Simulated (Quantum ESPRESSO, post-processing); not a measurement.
# Al2O3(0001), one Al layer on each face: a series in the number of units, part 13 of 13

Aim: how the results for Al2O3(0001), one Al layer on each face change with the number of units.

Quantum ESPRESSO 7.5; plane-wave DFT, PBE, GBRV ultrasoft pseudopotentials.

So far. Step 21 (Relaxation with pw.x, 5 units): The relaxation lowers the energy by 195 meV an atom. Step 25 (Relaxing the ions, 6 units): The relaxation lowers the energy by 163 meV an atom.

**26. Self-consistent run, 6 units**

Contents of m4.f0.in:

```
&control
  prefix = 'm4.f0'
  outdir = './out'
  pseudo_dir = './pseudo'
  calculation = 'scf'
  tprnfor = .true.
  tefield = .true.
  dipfield = .true.
/
&system
  ibrav = 0
  nat = 30
  ntyp = 2
  ecutwfc = 40
  ecutrho = 200
  occupations = 'fixed'
  edir = 3
  emaxpos = 0.97
  eopreg = 0.04
  eamp = 0.0
  nbnd = 76
/
&electrons
  conv_thr = 1e-09
  mixing_beta = 0.4
  electron_maxstep = 120
  mixing_mode = 'plain'
/
ATOMIC_SPECIES
  Al  26.9815  al_pbe_v1.uspp.F.UPF
  O   15.9990  o_pbe_v1.2.uspp.F.UPF
CELL_PARAMETERS angstrom
  4.81477010500000 0.00000000000000 0.00000000000000
  -2.40738505250000 4.16971322504447 0.00000000000000
  0.00000000000000 0.00000000000000 28.67136911275239
ATOMIC_POSITIONS crystal
  Al  0.333333333300 0.666666666700 0.305311630100
  O   0.343221235000 0.317913425300 0.309011057000
  O   0.682086574700 0.025307809700 0.309011057000
  O   0.974692190300 0.656778765000 0.309011057000
  Al  0.000000000000 0.000000000000 0.339735293400
  Al  0.666666666700 0.333333333300 0.349191962300
  O   0.310694204500 -0.001026711700 0.384801368400
  O   0.001026711700 0.311720916200 0.384801368400
  O   0.688279083800 0.689305795500 0.384801368400
  Al  0.333333333300 0.666666666700 0.415951433400
  Al  0.000000000000 0.000000000000 0.431784525200
  O   0.027677522500 0.668024922600 0.461822500300
  O   0.331975077400 0.359652599900 0.461822500300
  O   0.640347400100 0.972322477500 0.461822500300
  Al  0.666666666700 0.333333333300 0.490746408200
  Al  0.333333333300 0.666666666700 0.509253591800
  O   0.972322477500 0.331975077400 0.538177499700
  O   0.668024922600 0.640347400100 0.538177499700
  O   0.359652599900 0.027677522500 0.538177499700
  Al  0.000000000000 0.000000000000 0.568215474800
  Al  0.666666666700 0.333333333300 0.584048566600
  O   0.689305795500 0.001026711700 0.615198631600
  O   -0.001026711700 0.688279083800 0.615198631600
  O   0.311720916200 0.310694204500 0.615198631600
  Al  0.333333333300 0.666666666700 0.650808037700
  Al  0.000000000000 0.000000000000 0.660264706600
  O   0.656778765000 0.682086574700 0.690988943000
  O   0.317913425300 0.974692190300 0.690988943000
  O   0.025307809700 0.343221235000 0.690988943000
  Al  0.666666666700 0.333333333300 0.694688369900
K_POINTS automatic
  6 6 1 0 0 0
```

On the command line:

```bash
$ OMP_NUM_THREADS=1 mpirun -n 8 pw.x -nk 2 -in m4.f0.in > m4.f0.out
```

What it wrote:

```text
[banner, memory and clock lines left out]
Program PWSCF v.7.5 starts
[...]
number of electrons       =       144.00
     number of Kohn-Sham states=           76
     kinetic-energy cutoff     =      40.0000  Ry
     charge density cutoff     =     200.0000  Ry
[...]
number of k points=    20
[...]
Dense  grid:   185709 G-vectors     FFT dimensions: (  45,  45, 243)
[...]
negative rho (up, down):  5.560E-04 0.000E+00
[...]
Starting wfcs are  120 randomized atomic wfcs
[...]
negative rho (up, down):  6.266E-04 0.000E+00
[...]
estimated scf accuracy    <       7.00436553 Ry
[...]
negative rho (up, down):  8.036E-04 0.000E+00
[...]
estimated scf accuracy    <       0.22370156 Ry
[...]
negative rho (up, down):  1.211E-03 0.000E+00
[...]
estimated scf accuracy    <       0.09272076 Ry
[...]
negative rho (up, down):  1.301E-03 0.000E+00
[...]
estimated scf accuracy    <       0.02481156 Ry
[...]
negative rho (up, down):  1.289E-03 0.000E+00
[...]
estimated scf accuracy    <       0.00228126 Ry
[...]
negative rho (up, down):  1.292E-03 0.000E+00
[...]
estimated scf accuracy    <       0.00142823 Ry
[...]
negative rho (up, down):  1.305E-03 0.000E+00
[...]
estimated scf accuracy    <       0.00010876 Ry
[...]
negative rho (up, down):  1.312E-03 0.000E+00
[...]
estimated scf accuracy    <       0.00003262 Ry
[...]
negative rho (up, down):  1.316E-03 0.000E+00
[...]
estimated scf accuracy    <       0.00000142 Ry
[...]
negative rho (up, down):  1.318E-03 0.000E+00
[...]
estimated scf accuracy    <       0.00000005 Ry
[...]
negative rho (up, down):  1.319E-03 0.000E+00
[...]
Total length         52.0138 bohr
[...]
estimated scf accuracy    <          7.9E-09 Ry
[...]
negative rho (up, down):  1.322E-03 0.000E+00
[...]
Computed dipole along edir(3) :
        Dipole                0.0000 Ry au,          0.0000 Debye
        Dipole field          0.0000 Ry au,
        Potential amp.       -0.0000 Ry
        Total length         52.0138 bohr
[...]
highest occupied, lowest unoccupied level (ev):    -0.2211    4.5195
!    total energy              =    -665.53041004 Ry
     estimated scf accuracy    <          5.0E-10 Ry
[...]
one-electron contribution =   -9959.63224327 Ry
     hartree contribution      =    5044.90897313 Ry
     xc contribution           =    -186.97080014 Ry
     ewald contribution        =    4436.16366023 Ry
     electric field correction =       0.00000000 Ry
     convergence has been achieved in  12 iterations
     negative rho (up, down):  1.322E-03 0.000E+00
[...]
Total force =     0.000098     Total SCF correction =     0.000023
[...]
```

Wall time 3.8 min (8 MPI ranks of Arm Neoverse N1, shared host); peak memory 1.4 GiB.

Read from the output:

```
dipole along the normal              : 0 e·Å
valence top, on the run's zero       : -0.2211 eV
conduction bottom, on the run's zero : 4.519 eV
gap by band count                    : 4.741 eV
```

**27. SCF with pw.x, 6 units: field 0.1 V/Å**

m4.f1.in is the input of step 26 with these lines changed:

```diff
@@ -1,3 +1,3 @@
 &control
-  prefix = 'm4.f0'
+  prefix = 'm4.f1'
   outdir = './out'
@@ -19,3 +19,3 @@
   eopreg = 0.04
-  eamp = 0.0
+  eamp = 0.00194469
   nbnd = 76
@@ -27,2 +27,3 @@
   mixing_mode = 'plain'
+  startingpot = 'file'
 /
```

On the command line:

```bash
$ cp -r out/m4.f0.save out/m4.f1.save
$ OMP_NUM_THREADS=1 mpirun -n 8 pw.x -nk 2 -in m4.f1.in > m4.f1.out
```

What it wrote:

```text
[banner, memory and clock lines left out]
Program PWSCF v.7.5 starts
[...]
number of electrons       =       144.00
     number of Kohn-Sham states=           76
     kinetic-energy cutoff     =      40.0000  Ry
     charge density cutoff     =     200.0000  Ry
[...]
number of k points=    20
[...]
Dense  grid:   185709 G-vectors     FFT dimensions: (  45,  45, 243)
[...]
The initial density is read from file :
[...]
negative rho (up, down):  1.322E-03 0.000E+00
[...]
Starting wfcs are  120 randomized atomic wfcs
[...]
negative rho (up, down):  1.321E-03 0.000E+00
[...]
estimated scf accuracy    <       0.00322963 Ry
[...]
negative rho (up, down):  1.321E-03 0.000E+00
[...]
estimated scf accuracy    <       0.00036502 Ry
[...]
negative rho (up, down):  1.321E-03 0.000E+00
[...]
estimated scf accuracy    <       0.00001179 Ry
[...]
negative rho (up, down):  1.321E-03 0.000E+00
[...]
estimated scf accuracy    <       0.00000154 Ry
[...]
negative rho (up, down):  1.321E-03 0.000E+00
[...]
estimated scf accuracy    <       0.00000010 Ry
[...]
negative rho (up, down):  1.321E-03 0.000E+00
[...]
estimated scf accuracy    <       0.00000010 Ry
[...]
negative rho (up, down):  1.321E-03 0.000E+00
[...]
estimated scf accuracy    <       0.00000002 Ry
[...]
negative rho (up, down):  1.321E-03 0.000E+00
[...]
Computed dipole along edir(3) :
        Dipole                0.2032 Ry au,          0.5164 Debye
        Dipole field          0.0007 Ry au,
        E field amplitude [Ha a.u.]:  1.9447E-03
        Potential amp.        0.1339 Ry
        Total length         52.0138 bohr
[...]
highest occupied, lowest unoccupied level (ev):    -0.0940    4.3460
!    total energy              =    -665.53080520 Ry
     estimated scf accuracy    <          1.7E-10 Ry
[...]
one-electron contribution =   -9959.62799953 Ry
     hartree contribution      =    5044.90479999 Ry
     xc contribution           =    -186.97060923 Ry
     ewald contribution        =    4436.16366023 Ry
     electric field correction =      -0.00065667 Ry
     convergence has been achieved in   8 iterations
     negative rho (up, down):  1.321E-03 0.000E+00
[...]
Total force =     0.014964     Total SCF correction =     0.000028
[...]
```

The job ended after 3.1 min (8 MPI ranks; peak memory 1.3 GiB; 25 min of CPU time).

Numbers from this step:

| Item | Value |
| --- | --- |
| free energy | -9055.0079 eV |
| dipole along the normal | 0.1075 e·Å |
| valence top, on the run's zero | -0.09397 eV |
| conduction bottom, on the run's zero | 4.346 eV |
| gap by band count | 4.440 eV |

**28. Relaxation with pw.x, 6 units: field 0.1 V/Å**

m4.r1.in is the input of step 27 with these lines changed:

```diff
@@ -1,9 +1,11 @@
 &control
-  prefix = 'm4.f1'
+  prefix = 'm4.r1'
   outdir = './out'
   pseudo_dir = './pseudo'
-  calculation = 'scf'
-  tprnfor = .true.
+  nstep = 90
+  forc_conv_thr = 6e-05
+  calculation = 'relax'
   tefield = .true.
   dipfield = .true.
+  etot_conv_thr = 1e-07
 /
@@ -20,10 +22,9 @@
   eamp = 0.00194469
-  nbnd = 76
 /
 &electrons
-  conv_thr = 1e-09
+  conv_thr = 1e-10
   mixing_beta = 0.4
   electron_maxstep = 120
-  mixing_mode = 'plain'
-  startingpot = 'file'
+/
+&ions
 /
```

On the command line:

```bash
$ OMP_NUM_THREADS=1 mpirun -n 8 pw.x -nk 2 -in m4.r1.in > m4.r1.out
```

What it wrote:

```text
[banner, memory and clock lines left out]
Program PWSCF v.7.5 starts
[...]
number of electrons       =       144.00
     number of Kohn-Sham states=           72
     kinetic-energy cutoff     =      40.0000  Ry
     charge density cutoff     =     200.0000  Ry
[...]
number of k points=    20
[...]
Dense  grid:   185709 G-vectors     FFT dimensions: (  45,  45, 243)
[...]
negative rho (up, down):  5.560E-04 0.000E+00
[...]
Starting wfcs are  120 randomized atomic wfcs
[...]
negative rho (up, down):  6.245E-04 0.000E+00
[...]
estimated scf accuracy    <       7.02259437 Ry
[...]
negative rho (up, down):  8.032E-04 0.000E+00
[...]
estimated scf accuracy    <       0.22964253 Ry
[...]
negative rho (up, down):  1.151E-03 0.000E+00
[...]
estimated scf accuracy    <       0.09505293 Ry
[...]
negative rho (up, down):  1.326E-03 0.000E+00
[...]
estimated scf accuracy    <       0.02319845 Ry
[...]
negative rho (up, down):  1.314E-03 0.000E+00
[...]
estimated scf accuracy    <       0.00204775 Ry
[...]
negative rho (up, down):  1.302E-03 0.000E+00
[...]
estimated scf accuracy    <       0.00173936 Ry
[...]
negative rho (up, down):  1.308E-03 0.000E+00
[...]
estimated scf accuracy    <       0.00009157 Ry
[...]
negative rho (up, down):  1.311E-03 0.000E+00
[...]
estimated scf accuracy    <       0.00000082 Ry
[...]
negative rho (up, down):  1.315E-03 0.000E+00
[...]
estimated scf accuracy    <       0.00000363 Ry
[...]
negative rho (up, down):  1.317E-03 0.000E+00
[...]
estimated scf accuracy    <       0.00000020 Ry
[...]
negative rho (up, down):  1.319E-03 0.000E+00
[...]
estimated scf accuracy    <          7.5E-09 Ry
[...]
negative rho (up, down):  1.320E-03 0.000E+00
[...]
estimated scf accuracy    <          1.9E-09 Ry
[...]
negative rho (up, down):  1.320E-03 0.000E+00
[...]
estimated scf accuracy    <          3.1E-10 Ry
[...]
negative rho (up, down):  1.321E-03 0.000E+00
[...]
highest occupied level (ev):    -0.0939
!    total energy              =    -665.53080520 Ry
     estimated scf accuracy    <          8.4E-11 Ry
[...]
one-electron contribution =   -9959.62834185 Ry
     hartree contribution      =    5044.90518169 Ry
     xc contribution           =    -186.97064853 Ry
     ewald contribution        =    4436.16366023 Ry
     electric field correction =      -0.00065675 Ry
     convergence has been achieved in  14 iterations
     negative rho (up, down):  1.321E-03 0.000E+00
[...]
Total force =     0.014964     Total SCF correction =     0.000011
[...]
negative rho (up, down):  1.321E-03 0.000E+00
[...]
negative rho (up, down):  1.321E-03 0.000E+00
[...]
estimated scf accuracy    <       0.00022139 Ry
[...]
negative rho (up, down):  1.321E-03 0.000E+00
[...]
estimated scf accuracy    <       0.00001194 Ry
[...]
negative rho (up, down):  1.321E-03 0.000E+00
[...]
estimated scf accuracy    <       0.00000176 Ry
[...]
negative rho (up, down):  1.321E-03 0.000E+00
[...]
estimated scf accuracy    <       0.00000034 Ry
[...]
negative rho (up, down):  1.321E-03 0.000E+00
[...]
estimated scf accuracy    <       0.00000007 Ry
[...]
negative rho (up, down):  1.321E-03 0.000E+00
[...]
estimated scf accuracy    <          3.3E-09 Ry
[...]
negative rho (up, down):  1.321E-03 0.000E+00
[...]
estimated scf accuracy    <          2.3E-09 Ry
[...]
negative rho (up, down):  1.321E-03 0.000E+00
[...]
estimated scf accuracy    <          1.5E-10 Ry
[...]
negative rho (up, down):  1.321E-03 0.000E+00
[...]
highest occupied level (ev):    -0.1867
!    total energy              =    -665.53091838 Ry
     estimated scf accuracy    <          3.5E-11 Ry
[...]
one-electron contribution =   -9959.63307259 Ry
     hartree contribution      =    5044.90881178 Ry
     xc contribution           =    -186.97076288 Ry
     ewald contribution        =    4436.16489958 Ry
     electric field correction =      -0.00079426 Ry
     convergence has been achieved in   9 iterations
     negative rho (up, down):  1.321E-03 0.000E+00
[...]
Total force =     0.003528     Total SCF correction =     0.000016
[...]
negative rho (up, down):  1.321E-03 0.000E+00
[...]
negative rho (up, down):  1.321E-03 0.000E+00
[...]
estimated scf accuracy    <       0.00000197 Ry
[...]
negative rho (up, down):  1.321E-03 0.000E+00
[...]
estimated scf accuracy    <       0.00000022 Ry
[...]
negative rho (up, down):  1.321E-03 0.000E+00
[...]
estimated scf accuracy    <       0.00000004 Ry
[...]
negative rho (up, down):  1.321E-03 0.000E+00
[...]
estimated scf accuracy    <          6.4E-09 Ry
[...]
negative rho (up, down):  1.321E-03 0.000E+00
[...]
estimated scf accuracy    <          1.1E-09 Ry
[...]
negative rho (up, down):  1.321E-03 0.000E+00
[...]
estimated scf accuracy    <          7.0E-11 Ry
[...]
negative rho (up, down):  1.321E-03 0.000E+00
[...]
highest occupied level (ev):    -0.1873
!    total energy              =    -665.53092988 Ry
     estimated scf accuracy    <          1.5E-11 Ry
[...]
one-electron contribution =   -9959.63076098 Ry
     hartree contribution      =    5044.90803780 Ry
     xc contribution           =    -186.97076777 Ry
     ewald contribution        =    4436.16336386 Ry
     electric field correction =      -0.00080278 Ry
     convergence has been achieved in   7 iterations
     negative rho (up, down):  1.321E-03 0.000E+00
[...]
Total force =     0.002952     Total SCF correction =     0.000010
[...]
WARNING: bfgs curvature condition failed, Theta= 0.990
[...]
negative rho (up, down):  1.321E-03 0.000E+00
[...]
negative rho (up, down):  1.321E-03 0.000E+00
[...]
estimated scf accuracy    <       0.00000140 Ry
[...]
negative rho (up, down):  1.321E-03 0.000E+00
[...]
estimated scf accuracy    <       0.00000019 Ry
[...]
negative rho (up, down):  1.321E-03 0.000E+00
[...]
estimated scf accuracy    <       0.00000004 Ry
[...]
negative rho (up, down):  1.321E-03 0.000E+00
[...]
estimated scf accuracy    <          5.8E-09 Ry
[...]
negative rho (up, down):  1.321E-03 0.000E+00
[...]
estimated scf accuracy    <          8.3E-10 Ry
[...]
negative rho (up, down):  1.321E-03 0.000E+00
[...]
estimated scf accuracy    <          4.6E-11 Ry
[...]
negative rho (up, down):  1.321E-03 0.000E+00
[...]
estimated scf accuracy    <       0.00000002 Ry
[...]
negative rho (up, down):  1.321E-03 0.000E+00
[...]
estimated scf accuracy    <          2.3E-09 Ry
[...]
negative rho (up, down):  1.321E-03 0.000E+00
[...]
estimated scf accuracy    <          2.7E-10 Ry
[...]
negative rho (up, down):  1.321E-03 0.000E+00
[...]
estimated scf accuracy    <          2.3E-11 Ry
[...]
negative rho (up, down):  1.321E-03 0.000E+00
[...]
Computed dipole along edir(3) :
        Dipole                0.2905 Ry au,          0.7384 Debye
        Dipole field          0.0009 Ry au,
        E field amplitude [Ha a.u.]:  1.9447E-03
        Potential amp.        0.1045 Ry
        Total length         52.0138 bohr
[...]
highest occupied level (ev):    -0.1919
!    total energy              =    -665.53097358 Ry
     estimated scf accuracy    <          3.0E-12 Ry
[...]
one-electron contribution =   -9959.56653368 Ry
     hartree contribution      =    5044.87777651 Ry
     xc contribution           =    -186.97066186 Ry
     ewald contribution        =    4436.12930235 Ry
     electric field correction =      -0.00085690 Ry
     convergence has been achieved in   7 iterations
     negative rho (up, down):  1.321E-03 0.000E+00
[...]
```

It took 30 min on 8 MPI ranks; peak memory 1.4 GiB.

Step by step:

| step | energy less that of the first step (eV) | largest force (eV/Å) |
| --- | --- | --- |
| 1 | 0.0000 | 0.0920 |
| 2 | -0.0015 | 0.0501 |
| 3 | -0.0017 | 0.0436 |
| 4 | -0.0018 | 0.0378 |
| 5 | -0.0020 | 0.0294 |
| 6 | -0.0022 | 0.0177 |
| 7 | -0.0023 | 0.0088 |
| 8 | -0.0023 | 0.0072 |
| 9 | -0.0023 | 0.0036 |
| 10 | -0.0023 | 0.0035 |
| 11 | -0.0023 | 0.0025 |
| 12 | -0.0023 | 0.0011 |

The atoms that moved most (Å):

| atom | dx | dy | dz | length |
| --- | --- | --- | --- | --- |
| Al1 | 0.000 | 0.000 | 0.014 | 0.014 |
| Al30 | 0.000 | 0.000 | 0.014 | 0.014 |

The relaxed structure:

```cif
data_structure
_symmetry_space_group_name_H-M 'P 1'
_symmetry_Int_Tables_number 1
_cell_length_a 4.8148
_cell_length_b 4.8148
_cell_length_c 28.6714
_cell_angle_alpha 90.000
_cell_angle_beta 90.000
_cell_angle_gamma 120.000
_cell_volume 575.61
loop_
_atom_site_label
_atom_site_type_symbol
_atom_site_fract_x
_atom_site_fract_y
_atom_site_fract_z
_atom_site_occupancy
Al1 Al 0.33333 0.66667 0.30580 1
O2 O 0.34323 0.31775 0.30896 1
O3 O 0.68225 0.02548 0.30896 1
O4 O 0.97452 0.65677 0.30896 1
Al5 Al 0.00000 0.00000 0.33970 1
Al6 Al 0.66667 0.33333 0.34915 1
O7 O 0.31069 0.99868 0.38472 1
O8 O 0.00132 0.31201 0.38472 1
O9 O 0.68799 0.68931 0.38472 1
Al10 Al 0.33333 0.66667 0.41603 1
Al11 Al 0.00000 0.00000 0.43180 1
O12 O 0.02761 0.66799 0.46177 1
O13 O 0.33201 0.35962 0.46177 1
O14 O 0.64038 0.97239 0.46177 1
Al15 Al 0.66667 0.33333 0.49081 1
Al16 Al 0.33333 0.66667 0.50931 1
O17 O 0.97226 0.33194 0.53812 1
O18 O 0.66806 0.64032 0.53812 1
O19 O 0.35968 0.02774 0.53812 1
Al20 Al 0.00000 0.00000 0.56823 1
Al21 Al 0.66667 0.33333 0.58413 1
O22 O 0.68930 0.00073 0.61512 1
O23 O 0.99927 0.68857 0.61512 1
O24 O 0.31143 0.31070 0.61512 1
Al25 Al 0.33333 0.66667 0.65077 1
Al26 Al 0.00000 0.00000 0.66024 1
O27 O 0.65678 0.68190 0.69094 1
O28 O 0.31810 0.97488 0.69094 1
O29 O 0.02512 0.34322 0.69094 1
Al30 Al 0.66667 0.33333 0.69517 1
```

Numbers from this step:

```
free energy                    : -9055.0102 eV
dipole along the normal        : 0.1533 e·Å
valence top, on the run's zero : -0.1914 eV
```

**29. The series side by side**

The series in one table:

| the number of units | 4πα/A, ions held (Å) | 4πα/A, ions free (Å) | gap on the mesh (eV) | vacuum level over the valence top (eV) | energy (eV) |
| --- | --- | --- | --- | --- | --- |
| 2 units | 3.929 | 5.517 | 3.356 | 5.572 | -3015.5129 |
| 3 units | 5.003 | 8.645 | 4.884 | 6.889 | -4525.8226 |
| 4 units | 6.639 | 9.788 | 4.69 | 6.553 | -6035.3968 |
| 5 units | 8.185 | 11.79 | 4.674 | 6.479 | -7545.1953 |
| 6 units | 9.69 | 13.82 | 4.741 | 6.514 | -9055.0025 |

**30. The arithmetic**

4πα/A grows by 0.688 Å for each Å of thickness (clamped-ion); 1 − 1/ε = 0.688 gives ε = 3.2.

4πα/A grows by 0.914 Å for each Å of thickness (relaxed-ion); 1 − 1/ε = 0.914 gives ε = 11.6.

**31. Outcome**

* clamped-ion ε from the slope of 4πα/A against thickness: 3.2
* relaxed-ion ε from the slope of 4πα/A against thickness: 11.6
* gap at 6 units: 4.74 eV

**Reading.** The series holds 5 members; clamped-ion ε from the slope of 4πα/A against thickness: 3.2; relaxed-ion ε from the slope of 4πα/A against thickness: 11.6; gap at 6 units: 4.74 eV (PBE, GBRV ultrasoft). So near one, the relaxed-ion slope is touchy: 0.01 in it moves ε by 1.3. The gap goes from 3.36 to 4.74 eV, by way of 4.88 eV, as the slab grows from 2.8 to 11.2 Å; the bulk has 5.81 eV on its mesh, which the slab undercuts, so surface states set its edges. Surface layers answer otherwise than the interior, so permittivities come from the slope against thickness; semilocal gaps overscreen; 1×1 cells forbid distortions that need a larger cell.

[Logs are printed without paths, hosts, clocks, repeated set-up lines and the standing remarks that a program may print on its own settings, such as how far it seeks lower states.]

[Hosts, paths, dates, database ids (printed as entryN), source tags and the programs' standing remarks are cut or masked in the printed files.]

[Maps of the electrostatic potential energy from the unnamed code leave out the sawtooth potential of an applied field or a dipole correction, so their vacuum need not be flat; planar profiles and work functions include it.]
